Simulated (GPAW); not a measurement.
# STM contrast on puckered SnS monolayer, part 2 of 2

Wanted: filled- and empty-state images of puckered SnS monolayer, with its work function.

GPAW 26.7.0; GPAW, PAW setups; layer in a repeated cell with vacuum, relaxation of atoms and in-plane cell (the session's first sound run).

So far. Step 2 (Relaxing the atoms): The relaxation lowered the energy of the cell by 0.153 eV (energies extrapolated to zero smearing; the optimiser's log prints free energies). The largest force left on a free atom is 0.013 eV/Å.

### 3. The slab's potential (continued)

Level of this step: GPAW, PAW setups; slab in vacuum (GPAW).

Tip height over the top atom over a1 and a2. Sample bias 1 V, constant current at the mean current 4.0 Å over the top atom.

Ten even steps from '_' (3.94 Å) to '@' (4.06 Å):
```
______..::--====++++++++++====--::....__
____....::--==++++******++++==----::..__
......::--====++**********++++==--::....
....::::--==++****######****++++--::::..
::::::----==++**##%%%%%%##****++==--::::
::::----==++**##%%%%@@%%%%##****++==--::
::::--==++**##%%%%@@@@@@@@%%##**++====--
------==++**##%%@@@@@@@@@@%%##**++++==--
----====++**%%%%@@@@@@@@@@%%%%##**++====
----==++++**%%%%@@@@@@@@@@%%####**++====
----====++**%%%%@@@@@@@@@@%%%%##**++====
------==++**##%%@@@@@@@@@@%%##**++++==--
::::--==++**##%%%%@@@@@@@@%%##**++====--
::::----==++**##%%%%@@%%%%##****++==--::
::::::----==++**##%%%%%%##****++==--::::
....::::--==++****######****++++--::::..
......::--====++**********++++==--::....
____....::--==++++******++++==----::..__
______..::--====++++++++++====--::....__
______..::----==++++++++++====--::..____
```
Columns: a1 from 0 to 0.95; rows upwards: a2 from 0 to 0.95.

Local density of states summed over the bias window over a1 and a2. Sample bias 1 V, constant height 4.0 Å over the top atom.

Values in units of 1e-5 arbitrary, 12 rows by 16 columns, each cell a mean:
```
0.8 0.8 0.8 0.9 0.9 0.9 0.9 0.9 0.9 0.9 0.9 0.9 0.9 0.9 0.8 0.8
0.8 0.8 0.8 0.9 0.9 0.9 0.9 0.9 0.9 0.9 0.9 0.9 0.9 0.9 0.9 0.8
0.8 0.9 0.9 0.9 0.9 0.9 0.9 1.0 1.0 1.0 0.9 0.9 0.9 0.9 0.9 0.9
0.9 0.9 0.9 0.9 0.9 1.0 1.0 1.0 1.0 1.0 1.0 1.0 0.9 0.9 0.9 0.9
0.9 0.9 0.9 0.9 0.9 1.0 1.0 1.0 1.0 1.0 1.0 1.0 0.9 0.9 0.9 0.9
0.9 0.9 0.9 0.9 0.9 1.0 1.0 1.0 1.0 1.0 1.0 1.0 0.9 0.9 0.9 0.9
0.9 0.9 0.9 0.9 0.9 1.0 1.0 1.0 1.0 1.0 1.0 1.0 0.9 0.9 0.9 0.9
0.9 0.9 0.9 0.9 0.9 1.0 1.0 1.0 1.0 1.0 1.0 1.0 0.9 0.9 0.9 0.9
0.9 0.9 0.9 0.9 0.9 0.9 1.0 1.0 1.0 1.0 1.0 0.9 0.9 0.9 0.9 0.9
0.8 0.8 0.9 0.9 0.9 0.9 0.9 0.9 1.0 1.0 0.9 0.9 0.9 0.9 0.9 0.8
0.8 0.8 0.8 0.9 0.9 0.9 0.9 0.9 0.9 0.9 0.9 0.9 0.9 0.9 0.8 0.8
0.8 0.8 0.8 0.9 0.9 0.9 0.9 0.9 0.9 0.9 0.9 0.9 0.9 0.9 0.8 0.8
```
Columns: a1 from 0 to 0.95; rows upwards: a2 from 0 to 0.95.

The layer is gapped, so the Fermi level lies somewhere inside the gap, set by smearing and numerics, and these work functions are no property of the material; the band edges below the vacuum level are. The potential is flat to 5.3e-5 eV/Å where it is read, so the vacuum is wide enough.

### 4. A changed run

One more run, with changed settings.

File run.py:

```python
import json
import numpy as np
from ase import Atoms
from gpaw import GPAW

slab = Atoms(
    ['Sn', 'S', 'S', 'Sn'],
    positions=[
        [0.17602, -0.00000, 8.00000],
        [1.98305, 2.03388, 8.29525],
        [4.14209, 0.00000, 10.56503],
        [2.33504, 2.03388, 10.86027]],
    cell=[[4.31806, -0.0, 0.0], [0.0, 4.06775, 0.0], [0.0, 0.0, 18.8603]],
    pbc=[True, True, False])

slab.calc = GPAW(mode='fd', h=0.4, xc='PBE', kpts={'size': (7, 7, 1), 'gamma': True},
                 occupations={'name': 'fermi-dirac', 'width': 0.05}, nbands='200%',
                 convergence={'density': 1e-05}, maxiter=100,
                 poissonsolver={'dipolelayer': 'xy'},
                 symmetry={'tolerance': 1e-3}, txt='slab.txt')
result = {}
energy = slab.get_potential_energy()
fermi = slab.calc.get_fermi_level()
v = slab.calc.get_electrostatic_potential().mean((0, 1)) - fermi
n = slab.calc.get_pseudo_density().mean((0, 1))
L = slab.cell[2, 2]
z = np.arange(len(v)) * L / len(v)
low, high = slab.positions[:, 2].min(), slab.positions[:, 2].max()
below, above = np.interp([low - 5.8, high + 5.8], z, v)
slopes = [np.interp(x, z, np.gradient(v, z)) for x in (low - 5.8, high + 5.8)]
eps = np.array([[slab.calc.get_eigenvalues(k, s) for k in range(len(slab.calc.get_ibz_k_points()))]
                for s in range(slab.calc.get_number_of_spins())]) - fermi
top, bottom = eps[eps < 0].max(), eps[eps > 0].min()
dipole = slab.get_dipole_moment()[2]
print(f'energy {energy:.4f} eV, Fermi level {fermi:.4f} eV, dipole {dipole:.5f} e A')
print(f'potential 5.8 A off the faces, from the Fermi level: lower {below:.4f} eV, upper {above:.4f} eV')
print(f'slope of the potential there: lower {slopes[0]:.5f}, upper {slopes[1]:.5f} eV/A')
print(f'nearest levels on the mesh: {top:.4f} and {bottom:.4f} eV')
print('magnetic moment', round(slab.get_magnetic_moment(), 3))
result.update(energy=energy, fermi=fermi, dipole=dipole, below=below, above=above, slopes=slopes, edges=[top, bottom],
              z=z.tolist(), v=v.tolist(), n=n.tolist(), positions=slab.positions.tolist(),
              forces=slab.get_forces(apply_constraint=False).tolist(), moments=slab.get_magnetic_moments().tolist())
json.dump(result, open('result.json', 'w'))
```

Command:

```bash
OMP_NUM_THREADS=1 OPENBLAS_NUM_THREADS=1 python run.py
```

The log of the run:

```text
energy -18.2940 eV, Fermi level -3.9457 eV, dipole -0.00000 e A
potential 5.8 A off the faces, from the Fermi level: lower 3.9457 eV, upper 3.9457 eV
slope of the potential there: lower -0.00002, upper 0.00002 eV/A
nearest levels on the mesh: -0.8159 and 0.7952 eV
magnetic moment 0.0
```

The job ended after 38 s (1 thread of Arm Neoverse V2, shared host; peak memory 0.23 GiB).

The run finished. A setting was moved off its sound value on purpose, so it serves as a test and not as the result.

The fault put into the input: a grid far too coarse (mode = "fd" and h = 0.4).

The two runs compared:

| quantity | this run | sound run | difference |
| --- | --- | --- | --- |
| upper work function (eV) | 3.9457 | 3.9221 | 0.0236 |
| lower work function (eV) | 3.9457 | 3.9222 | 0.0235 |
| upper ionisation energy (eV) | 4.7616 | 4.6938 | 0.0678 |

The two runs differ clearly in the upper ionisation energy: 4.76 eV against 4.69 eV.

### 5. Summary of results

```
work function, both faces (Fermi level placed in the gap by the smearing)        : 3.92 eV
ionisation energy from the upper face (highest filled level on the mesh)         : 4.69 eV
electron affinity from the upper face (lowest empty Kohn-Sham level on the mesh) : 3.15 eV
dipole along the normal                                                          : 3.1e-5 e Å, near the numerical noise
corrugation at -1 V                                                              : 1.79 Å
corrugation at 1 V                                                               : 0.120 Å
```

What this shows: The corrugation at constant current is largest at -1 V, where the tip height varies by 1.8 Å over the cell. Negative sample bias images filled states, positive bias empty ones. The levels nearest the Fermi level on the mesh lie 1.54 eV apart, so the slab is gapped there: the smearing puts the Fermi level inside the gap, and from either face the ionisation energy is the work function plus 0.77 eV. Both are Kohn-Sham levels on the mesh, and semilocal gaps are too small, so the affinity tends to come out too large and the ionisation energy too small. The images are of Tersoff-Hamann type: an s-wave tip, no tip-sample forces, heights closer than in a microscope. Biases count from a Fermi level whose place in the gap is arbitrary, so only their reach past the band edges has a meaning. The layer's cell and atoms come from the relaxation; spin-orbit coupling and temperature are left out.

[Logs are printed without paths, hosts, clocks, repeated set-up lines and the standing remarks that a program may print on its own settings, such as how far it seeks lower states.]

[Hosts, paths, dates, database ids (printed as entryN), source tags and the programs' standing remarks are cut or masked in the printed files.]
